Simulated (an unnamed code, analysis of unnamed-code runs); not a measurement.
**Local vibrational mode of the Ga-H pair in Si (r2SCAN)**

Subject: Ga-H pair in Si. Wanted: its local vibrational mode, in one set-up (r2SCAN, 64-site cell, r2SCAN lattice, 500 eV, k: the single point 1/4 1/4 1/4, anharmonic cut along the mode). The model is a cell of 64 host atoms with Ga put on another atom's site and H put in between. The frequencies come from force constants among the defect atom and its neighbours, with the masses of the isotopes named. A meta-GGA costs about twice a GGA and mends lattice constants and part of the gap.

**The experiment.** Si-H stretch, 1H: 2171 cm⁻¹, by IR absorption (quoted in “Local vibrational modes of impurities in silicon”, 2008, M.D. McCluskey, quoting earlier work (1987)). The calculation is set beside it at the end.

Program: the unnamed code. Level of theory: plane-wave PAW DFT, r2SCAN; relaxation of all atoms of a defect supercell. Results are calculated unless marked as measured.

### Step 1. Set-up

The cell holds 65 atoms: 63 Si, 1 Ga and 1 H. Cell: a = 10.888 Å, b = 10.888 Å, c = 10.888 Å, α = 90.0°, β = 90.0°, γ = 90.0°. It derives from Si (space group Fd-3m). Nearest the centre at fractional (0.346, 0.346, 0.346): H65 at 0.55 Å, Ga8 at 1.00 Å, Si4 at 2.06 Å, Si27 at 2.59 Å, Si49 at 2.59 Å, Si42 at 2.59 Å, Si7 at 3.41 Å, Si6 at 3.41 Å.

The host's primitive cell comes from a first run (plane-wave PAW DFT, r2SCAN; relaxation of the host's cell and atoms): vectors of 3.850, 3.850 and 3.850 Å. That is 20.17 Å³ an atom, 0.7 % over the diffraction cell's volume. The supercell is built on it.

### Step 2. Relaxation, charge 0

Every later number rests on the structure around the defect, so the atoms are relaxed at the host's lattice first.

File relax/input.yaml:

```yaml
relax:
  f_tol: 0.01
  max_steps: 80
  random_displacement: { amplitude: 0.02, seed: 836 }
crystal:
  lattice:
    - [10.88847935, 0.0, 0.0]
    - [0.0, 10.88847935, 0.0]
    - [0.0, 0.0, 10.88847935]
  atoms:
    - { symbol: Si, position: [0.0, 0.0, 0.25] }
    - { symbol: Si, position: [0.0, 0.25, 0.0] }
    - { symbol: Si, position: [0.25, 0.0, 0.0] }
    - { symbol: Si, position: [0.236747461, 0.236747461, 0.236747461] }
    - { symbol: Si, position: [0.125, 0.125, 0.375] }
    - { symbol: Si, position: [0.125, 0.375, 0.125] }
    - { symbol: Si, position: [0.375, 0.125, 0.125] }
    - { symbol: Ga, position: [0.398860081, 0.398860081, 0.398860081] }
    - { symbol: Si, position: [0.0, 0.0, 0.75] }
    - { symbol: Si, position: [0.0, 0.25, 0.5] }
    - { symbol: Si, position: [0.25, 0.0, 0.5] }
    - { symbol: Si, position: [0.25, 0.25, 0.75] }
    - { symbol: Si, position: [0.125, 0.125, 0.875] }
    - { symbol: Si, position: [0.125, 0.375, 0.625] }
    - { symbol: Si, position: [0.375, 0.125, 0.625] }
    - { symbol: Si, position: [0.375, 0.375, 0.875] }
    - { symbol: Si, position: [0.0, 0.5, 0.25] }
    - { symbol: Si, position: [0.0, 0.75, 0.0] }
    - { symbol: Si, position: [0.25, 0.5, 0.0] }
    - { symbol: Si, position: [0.25, 0.75, 0.25] }
    - { symbol: Si, position: [0.125, 0.625, 0.375] }
    - { symbol: Si, position: [0.125, 0.875, 0.125] }
    - { symbol: Si, position: [0.375, 0.625, 0.125] }
    - { symbol: Si, position: [0.375, 0.875, 0.375] }
    - { symbol: Si, position: [0.0, 0.5, 0.75] }
    - { symbol: Si, position: [0.0, 0.75, 0.5] }
    - { symbol: Si, position: [0.25, 0.5, 0.5] }
    - { symbol: Si, position: [0.25, 0.75, 0.75] }
    - { symbol: Si, position: [0.125, 0.625, 0.875] }
    - { symbol: Si, position: [0.125, 0.875, 0.625] }
    - { symbol: Si, position: [0.375, 0.625, 0.625] }
    - { symbol: Si, position: [0.375, 0.875, 0.875] }
    - { symbol: Si, position: [0.5, 0.0, 0.25] }
    - { symbol: Si, position: [0.5, 0.25, 0.0] }
    - { symbol: Si, position: [0.75, 0.0, 0.0] }
    - { symbol: Si, position: [0.75, 0.25, 0.25] }
    - { symbol: Si, position: [0.625, 0.125, 0.375] }
    - { symbol: Si, position: [0.625, 0.375, 0.125] }
    - { symbol: Si, position: [0.875, 0.125, 0.125] }
    - { symbol: Si, position: [0.875, 0.375, 0.375] }
    - { symbol: Si, position: [0.5, 0.0, 0.75] }
    - { symbol: Si, position: [0.5, 0.25, 0.5] }
    - { symbol: Si, position: [0.75, 0.0, 0.5] }
    - { symbol: Si, position: [0.75, 0.25, 0.75] }
    - { symbol: Si, position: [0.625, 0.125, 0.875] }
    - { symbol: Si, position: [0.625, 0.375, 0.625] }
    - { symbol: Si, position: [0.875, 0.125, 0.625] }
    - { symbol: Si, position: [0.875, 0.375, 0.875] }
    - { symbol: Si, position: [0.5, 0.5, 0.25] }
    - { symbol: Si, position: [0.5, 0.75, 0.0] }
    - { symbol: Si, position: [0.75, 0.5, 0.0] }
    - { symbol: Si, position: [0.75, 0.75, 0.25] }
    - { symbol: Si, position: [0.625, 0.625, 0.375] }
    - { symbol: Si, position: [0.625, 0.875, 0.125] }
    - { symbol: Si, position: [0.875, 0.625, 0.125] }
    - { symbol: Si, position: [0.875, 0.875, 0.375] }
    - { symbol: Si, position: [0.5, 0.5, 0.75] }
    - { symbol: Si, position: [0.5, 0.75, 0.5] }
    - { symbol: Si, position: [0.75, 0.5, 0.5] }
    - { symbol: Si, position: [0.75, 0.75, 0.75] }
    - { symbol: Si, position: [0.625, 0.625, 0.875] }
    - { symbol: Si, position: [0.625, 0.875, 0.625] }
    - { symbol: Si, position: [0.875, 0.625, 0.625] }
    - { symbol: Si, position: [0.875, 0.875, 0.875] }
    - { symbol: H, position: [0.316442, 0.316442, 0.316442] }
basis:
  ecutwfc: 500
  xc_grid: 2
hamiltonian:
  xc: r2scan
kpoints:
  mp_grid: { grid: [1, 1, 1], shift: [0.25, 0.25, 0.25] }
scf:
  occupations: { method: fermi_dirac, width: 0.01 }
  max_iter: 120
output:
  forces: true
checkpoint:
  write: "../relax.run"
  compress: false
  write_wavefunctions: true
  write_every: 100000
```

Launch:

```sh
> dft run input.yaml --threads 4 --pin off --max-ram 7536MiB --backend cpu --events-out ev --progress --plain --runs-dir out
```

Numbers of over 12 decimals in the logs are rounded to 6 here.

The log of the run:

```text
[... repeated set-up lines and file paths are left out, and long positions are rounded to six places ...]
Engine: dft, x86_64-unknown-linux-gnu
Pseudopotentials: kind: paw
Pseudopotential: Si, paw, valence charge 4, recommended cutoff 500 eV (meta_gga), Si.paw
Pseudopotential: Ga, paw, valence charge 13, recommended cutoff 500 eV (meta_gga), Ga.paw
Pseudopotential: H, paw, valence charge 1, recommended cutoff 500 eV (meta_gga), H.paw
Functional definition: r2SCAN
  parameter k0 = 0.174
  parameter k1 = 0.065
  parameter a1 = 4.9479
  exchange = r2scan_x(k0 = k0, k1 = k1, a1 = a1)
  correlation = r2scan_c
Crystal: 65 atoms, lattice volume = 1290.927 Å³
Basis set: ecut = 500 eV, 32795 PW (Γ), exchange–correlation on 160×160×160 points (8 copies of the dense FFT grid, shifted against one another)
Bands: 198, of which v1, the nominal top of the filled ones, is band 133 counted from 1 (132 counted from 0)
Symmetry: 1 space group operations
k-points: 1
Non-local potential: Si, projectors of the file, l = 0: 2, l = 1: 2, l = 2: 2
Non-local potential: Ga, projectors of the file, l = 0: 2, l = 1: 2, l = 2: 3, l = 3: 1
Non-local potential: H, projectors of the file, l = 0: 2, l = 1: 1
PAW form: soft (Blöchl's): semilocal exchange-correlation on the pseudo side does not see the compensation charge
PAW frozen core: Si, regenerated for the run's functional (the file was generated under x = pbe(κ = 0.804, μ = 0.219515), c = pbe(β = 0.066725))
PAW frozen core: Ga, regenerated for the run's functional (the file was generated under x = pbe(κ = 0.804, μ = 0.219515), c = pbe(β = 0.066725))
PAW one-centre angular grid: Si, 302 points (default); XC on 160 Gauss nodes
PAW one-centre angular grid: Ga, 590 points (default); XC on 160 Gauss nodes
PAW one-centre angular grid: H, 302 points (default); XC on 160 Gauss nodes
Initial density: superposition of atomic densities (neutral atoms: chi_scale 0, normalization atom), corrected by the library's trained network
Initial wavefunctions: pseudopotential atomic-orbital guess
Functional: x = r2scan, c = r2scan; τ floored in thin density (d = 2e-4 eV/Å³)
SCF iter   1: F=—  HF=-44065.236540 eV  |F-HF|=—  |Δ(HF+E_count)|=         —  Δρ=4.13e-3  dr2=2.18e-1  dr2_τ=4.01e-1  ethr=1.77e-3  ⟨swp⟩=7.0  Hψ=989  notcnv=0  defer=18
preconditioner: auto → Resta (q_TF=auto, 2.097 Å⁻¹)  ε∞=4.7  [insulator: Δε(μ)=1.263 eV  Ē_g=8.764 eV  σ=0.010 eV  W_gap=1.00  n_scr=202 (ndim 8)  ℏωp=16.9 eV  f_vac=0.000  D(μ)=0.00/eV (n_scr^D=0)  ε∞_Penn≈4.7]
SCF iter   2: F=—  HF=-44065.718912 eV  |F-HF|=—  |Δ(HF+E_count)|=   4.82e-1  Δρ=2.62e-3  dr2=7.09e-2  dr2_τ=3.19e-4  ethr=8.18e-5  ⟨swp⟩=2.0  Hψ=367  notcnv=0  defer=59
SCF iter   3: F=—  HF=-44065.723235 eV  |F-HF|=—  |Δ(HF+E_count)|=   4.32e-3  Δρ=1.09e-3  dr2=1.11e-2  dr2_τ=1.38e-4  ethr=2.66e-5  ⟨swp⟩=2.0  Hψ=278  notcnv=0  defer=59
SCF iter   4: F=—  HF=-44065.714097 eV  |F-HF|=—  |Δ(HF+E_count)|=   9.14e-3  Δρ=1.48e-4  dr2=2.69e-4  dr2_τ=1.13e-5  ethr=4.17e-6  ⟨swp⟩=2.0  Hψ=278  notcnv=0  defer=59
SCF iter   5: F=—  HF=-44065.714230 eV  |F-HF|=—  |Δ(HF+E_count)|=   1.33e-4  Δρ=6.43e-5  dr2=5.66e-5  dr2_τ=4.26e-7  ethr=1.01e-7  ⟨swp⟩=2.0  Hψ=272  notcnv=0  defer=59
SCF iter   6: F=—  HF=-44065.714282 eV  |F-HF|=—  |Δ(HF+E_count)|=   5.21e-5  Δρ=1.22e-5  dr2=3.18e-6  dr2_τ=2.94e-8  ethr=2.13e-8  ⟨swp⟩=2.0  Hψ=261  notcnv=0  defer=59
SCF iter   7: F=-44065.714284 eV  HF=-44065.714284 eV  |F-HF|=2.64e-8  |Δ(HF+E_count)|=   1.98e-6  Δρ=3.26e-6  dr2=2.54e-7  dr2_τ=2.51e-9  ethr=9.40e-10  ⟨swp⟩=4.0  Hψ=536  notcnv=0
SCF 1 converged in 7 iterations: F = -44065.714284 eV  dr2 = 2.54e-7
  greatest PAW one-centre occupation: 0.993 electrons in one spin orbital (limit 2), on the Ga atom at site 7 (counted from 0), in its partial waves of l = 2
relax step   1: F+E_penalty+E_count = -44065.71428409 eV  Δ(F+E_penalty+E_count) = +0.000e0 eV  max|allowed force component| = 1.173e0 eV/Å  Δτ_max = 0.0000 Å  (7 SCF iters, dr2 threshold 2.50e-6 eV, accepted)
[... the SCF cycles and remarks between the steps are left out from here to the last step ...]
relax step   2: F+E_penalty+E_count = -44066.24746080 eV  Δ(F+E_penalty+E_count) = -5.332e-1 eV  max|allowed force component| = 2.863e-1 eV/Å  Δτ_max = 0.1022 Å  (5 SCF iters, dr2 threshold 8.59e-5 eV, accepted)
relax step   3: F+E_penalty+E_count = -44066.28686210 eV  Δ(F+E_penalty+E_count) = -3.940e-2 eV  max|allowed force component| = 1.172e-1 eV/Å  Δτ_max = 0.0296 Å  (5 SCF iters, dr2 threshold 5.12e-6 eV, accepted)
relax step   4: F+E_penalty+E_count = -44066.28948882 eV  Δ(F+E_penalty+E_count) = -2.627e-3 eV  max|allowed force component| = 4.020e-2 eV/Å  Δτ_max = 0.0173 Å  (5 SCF iters, dr2 threshold 8.58e-7 eV, accepted)
relax step   5: F+E_penalty+E_count = -44066.28985212 eV  Δ(F+E_penalty+E_count) = -3.633e-4 eV  max|allowed force component| = 4.210e-3 eV/Å  Δτ_max = 0.0082 Å  (5 SCF iters, dr2 threshold 1.90e-7 eV, accepted)
relax step   6: F+E_penalty+E_count = -44066.28985219 eV  Δ(F+E_penalty+E_count) = -7.090e-8 eV  max|allowed force component| = 4.219e-3 eV/Å  Δτ_max = 0.0000 Å  (2 SCF iters, accepted)
relax step   7: F+E_penalty+E_count = -44066.28988072 eV  Δ(F+E_penalty+E_count) = -2.852e-5 eV  max|allowed force component| = 5.028e-3 eV/Å  Δτ_max = 0.0020 Å  (4 SCF iters, accepted)
relax step   8: F+E_penalty+E_count = -44066.28991672 eV  Δ(F+E_penalty+E_count) = -3.600e-5 eV  max|allowed force component| = 4.257e-3 eV/Å  Δτ_max = 0.0059 Å  (4 SCF iters, accepted)
relax step   9: F+E_penalty+E_count = -44066.29048617 eV  Δ(F+E_penalty+E_count) = -5.695e-4 eV  max|allowed force component| = 2.991e-2 eV/Å  Δτ_max = 0.0943 Å  (6 SCF iters, accepted)
relax step  10: F+E_penalty+E_count = -44066.28813268 eV  Δ(F+E_penalty+E_count) = +2.353e-3 eV  max|allowed force component| = 1.806e-1 eV/Å  Δτ_max = 0.1946 Å  (6 SCF iters, dr2 threshold 6.41e-7 eV, rejected (line search))
relax step  11: F+E_penalty+E_count = -44066.29400465 eV  Δ(F+E_penalty+E_count) = -3.518e-3 eV  max|allowed force component| = 3.590e-2 eV/Å  Δτ_max = 0.0973 Å  (7 SCF iters, accepted)
relax step  12: F+E_penalty+E_count = -44066.29573554 eV  Δ(F+E_penalty+E_count) = -1.731e-3 eV  max|allowed force component| = 7.402e-2 eV/Å  Δτ_max = 0.0928 Å  (5 SCF iters, dr2 threshold 1.29e-6 eV, accepted)
relax step  13: F+E_penalty+E_count = -44066.29850663 eV  Δ(F+E_penalty+E_count) = -2.771e-3 eV  max|allowed force component| = 5.277e-2 eV/Å  Δτ_max = 0.1154 Å  (6 SCF iters, dr2 threshold 5.48e-6 eV, accepted)
relax step  14: F+E_penalty+E_count = -44066.29894398 eV  Δ(F+E_penalty+E_count) = -4.373e-4 eV  max|allowed force component| = 1.568e-2 eV/Å  Δτ_max = 0.0087 Å  (4 SCF iters, dr2 threshold 1.42e-6 eV, accepted)
SCF iter   1: F=—  HF=-44066.299108 eV  |F-HF|=—  |Δ(HF+E_count)|=         —  Δρ=2.18e-4  dr2=4.32e-4  dr2_τ=5.44e-5  ethr=1.65e-6  ⟨swp⟩=5.0  Hψ=463  notcnv=0  defer=59
SCF iter   2: F=—  HF=-44066.299291 eV  |F-HF|=—  |Δ(HF+E_count)|=   1.83e-4  Δρ=1.27e-4  dr2=1.36e-4  dr2_τ=8.79e-7  ethr=1.62e-7  ⟨swp⟩=2.0  Hψ=294  notcnv=0  defer=59
SCF iter   3: F=—  HF=-44066.299275 eV  |F-HF|=—  |Δ(HF+E_count)|=   1.59e-5  Δρ=1.46e-5  dr2=3.66e-6  dr2_τ=5.85e-8  ethr=5.10e-8  ⟨swp⟩=3.0  Hψ=301  notcnv=0  defer=59
SCF iter   4: F=—  HF=-44066.299268 eV  |F-HF|=—  |Δ(HF+E_count)|=   7.38e-6  Δρ=5.49e-6  dr2=3.50e-7  dr2_τ=4.31e-9  ethr=1.37e-9  ⟨swp⟩=2.0  Hψ=272  notcnv=0  defer=59
SCF iter   5: F=-44066.299268 eV  HF=-44066.299268 eV  |F-HF|=9.02e-10  |Δ(HF+E_count)|=   3.06e-8  Δρ=2.80e-6  dr2=8.38e-8  dr2_τ=1.05e-9  ethr=3.76e-11  ⟨swp⟩=4.0  Hψ=601  notcnv=0
SCF 15 converged in 5 iterations: F = -44066.299268 eV  dr2 = 8.38e-8
relax step  15: F+E_penalty+E_count = -44066.29926759 eV  Δ(F+E_penalty+E_count) = -3.236e-4 eV  max|allowed force component| = 9.939e-3 eV/Å  Δτ_max = 0.0086 Å  (5 SCF iters, accepted)
NSCF: frozen V_eff on 1 k-points
the band table was solved once a step of the walk had ended and its energy, with any forces and stress, was formed, with the checks that follow a solve (1021 applications of the Hamiltonian). They found nothing against the state; [...]
iter 1 solved again at ethr=3.15e-11 eV; its pass at ethr=3.10e-3 eV (dr2=8.38e-8 eV) is discarded
SCF iter   1: F=—  HF=-44066.299268 eV  |F-HF|=—  |Δ(HF+E_count)|=         —  Δρ=2.80e-6  dr2=8.38e-8  dr2_τ=1.05e-9  ethr=3.15e-11  ⟨swp⟩=1.0  Hψ=551  notcnv=0
SCF iter   2: F=-44066.299268 eV  HF=-44066.299268 eV  |F-HF|=1.39e-8  |Δ(HF+E_count)|=   1.58e-8  Δρ=1.55e-6  dr2=2.81e-8  dr2_τ=3.67e-10  ethr=3.15e-11  ⟨swp⟩=4.0  Hψ=555  notcnv=0
SCF 16 converged in 2 iterations: F = -44066.299268 eV  dr2 = 2.81e-8
NSCF: frozen V_eff on 1 k-points
the band table was solved once a step of the walk had ended and its energy, with any forces and stress, was formed, with the checks that follow a solve (695 applications of the Hamiltonian). They found nothing against the state; [...]
SCF converged after 2 iterations
Free energy (F): -44066.299268 eV
Harris-Foulkes:  -44066.299268 eV  (|F-HF|=1.39e-8)
Internal energy: -44066.299268 eV  (E = F + TS)
E sigma→0 (E₀):  -44066.299268 eV
Fermi energy:    6.515421 eV
--- Per-component energies (eV) ---
  E_band       = 126.926369
  E_kinetic    = 2682.623616
  E_local      = -4541.248613  (includes V_loc(G=0)·N_el)
  E_nonlocal   = 2003.249629
  E_hartree    = 1822.106741
  E_xc         = -3320.260211
  E_vxc        = -3211.531879  (∫ρ·V_xc dr)
  E_paw        = -34730.457200  (= ΣΔE_a)
  E_vpaw       = -577.029955  (= ΣTr[D̂ρ^β])
  E_aug_tail   = -0.000243  (compensation charges beyond the density's cutoff)
  E_vtau       = 126.648594  (kinetic-family band-sum trace: ∫τ·v_τ [+ j·A + Jᵃ·Aᵃ] dr)
  E_ewald      = -7976.844639
  E_core_change = -5.468348  (= ΣΔE_core)
  E_smearing   = -0.000000  (= −TS)
  E_closure    = -0.000000  (closes the sum)
  Σ components = -44066.299268   (vs F -44066.299268, Δ=0.00e0)
--- Forces (eV/Å), atoms counted from 1 ---
  atom   1  Si     0.00381925     0.00239754    -0.00105833
  atom   2  Si     0.00468374     0.00447004     0.00410303
  [... 1 atom left out ...]
  atom   4  Si     0.00326707     0.00056284    -0.00329915
  atom   5  Si    -0.00193832    -0.00161269     0.01007808
  atom   6  Si    -0.00288372    -0.00173059    -0.00254860
  atom   7  Si     0.00177177     0.00082401     0.00035544
  atom   8  Ga     0.00234832    -0.00175818    -0.00043562
  [... 14 atoms left out ...]
  atom  23  Si    -0.00178913     0.00057999     0.00060636
  [... 3 atoms left out ...]
  atom  27  Si     0.00296081     0.00395309     0.00465059
  [... 14 atoms left out ...]
  atom  42  Si     0.00097923     0.00248231     0.00108373
  [... 6 atoms left out ...]
  atom  49  Si     0.00315178     0.00259950     0.00682074
  [... 15 atoms left out ...]
  atom  65  H     -0.00387701    -0.00139420    -0.00263677
  max |Σ_I F_I| component: 9.49e-3 eV/Å
--- Band table (eV) ---
  k-point 0: bands = ["-8.8761", "-8.7278", "-8.7230", "-8.6588", [... 190 left out ...] "10.5748", "10.5953", "10.6418", "10.7263"]
--- Relaxed structure (15 steps of the walk, 14 accepted, 0 SCFs on fresh bases) ---
  F+E_penalty+E_count = -44066.29926759 eV   max|allowed force component| = 9.939e-3 eV/Å
  atoms:
    - { symbol: Si, position: [0.000689, 0.000787, 0.250337] }
    - { symbol: Si, position: [-0.003446, 0.248864, -0.002890] }
    [... 1 atom left out ...]
    - { symbol: Si, position: [0.234186, 0.234134, 0.232464] }
    - { symbol: Si, position: [0.124110, 0.124125, 0.379088] }
    - { symbol: Si, position: [0.119246, 0.375383, 0.119893] }
    - { symbol: Si, position: [0.374814, 0.118758, 0.119351] }
    - { symbol: Ga, position: [0.396855, 0.397222, 0.400622] }
    [... 14 atoms left out ...]
    - { symbol: Si, position: [0.375990, 0.625561, 0.125987] }
    [... 3 atoms left out ...]
    - { symbol: Si, position: [0.243569, 0.504742, 0.505409] }
    [... 14 atoms left out ...]
    - { symbol: Si, position: [0.504830, 0.244186, 0.505716] }
    [... 6 atoms left out ...]
    - { symbol: Si, position: [0.506776, 0.506945, 0.249085] }
    [... 15 atoms left out ...]
    - { symbol: H, position: [0.329458, 0.324745, 0.279681] }
```

Elapsed: 2.9 min, on 4 threads of AMD EPYC 7B13 (Zen 3), shared host; peak memory 2.3 GiB.

Step by step:

```csv
step,energy less that of the first step (eV),largest force component (eV/Å)
1,0.0000,1.1727
2,-0.5332,0.2863
3,-0.5726,0.1172
4,-0.5752,0.0402
5,-0.5756,0.0042
6,-0.5756,0.0042
7,-0.5756,0.0050
8,-0.5756,0.0043
9,-0.5762,0.0299
10,-0.5738,0.1805
11,-0.5797,0.0359
12,-0.5815,0.0740
13,-0.5842,0.0528
14,-0.5847,0.0157
15,-0.5850,0.0099
```

Relaxation step 10 was tried and not accepted.

The atoms that moved most (Å, from the sites as typed, ahead of the random displacement):

```csv
atom,dx,dy,dz,length
H65,0.141,0.089,-0.400,0.433
Si27,-0.071,0.051,0.059,0.105
Si49,0.073,0.075,-0.009,0.105
Si42,0.052,-0.064,0.063,0.104
Si7,-0.003,-0.069,-0.061,0.092
Si6,-0.063,0.003,-0.055,0.084
Si53,0.048,0.048,0.006,0.068
Si4,-0.029,-0.029,-0.046,0.062
```

Neighbours of the ideal centre at the end:

```csv
atom,distance (Å)
H65,0.775
Ga8,0.991
Si4,2.115
Si27,2.694
Si42,2.694
Si49,2.695
Si5,3.432
Si6,3.497
Si7,3.505
```

Neighbours of the added atoms: H65: Si4 1.52, Ga8 1.70, Si49 2.79 Å.

Numbers from this step:

- free energy: -44066.2993 eV

The relaxation ends 9.0 meV an atom lower than the displaced start, with a largest force component of 0.0099 eV/Å.

(Continued in part 2 of 2.)

[Logs are printed without paths, hosts, clocks, repeated set-up lines and the standing remarks that a program may print on its own settings, such as how far it seeks lower states.]

[Hosts, paths, dates, database ids (printed as entryN), source tags and the programs' standing remarks are cut or masked in the printed files.]

[For some hosts the program warned that the k-mesh of the response run may be too coarse for force constants and the static dielectric constant; such warnings are not shown here.]
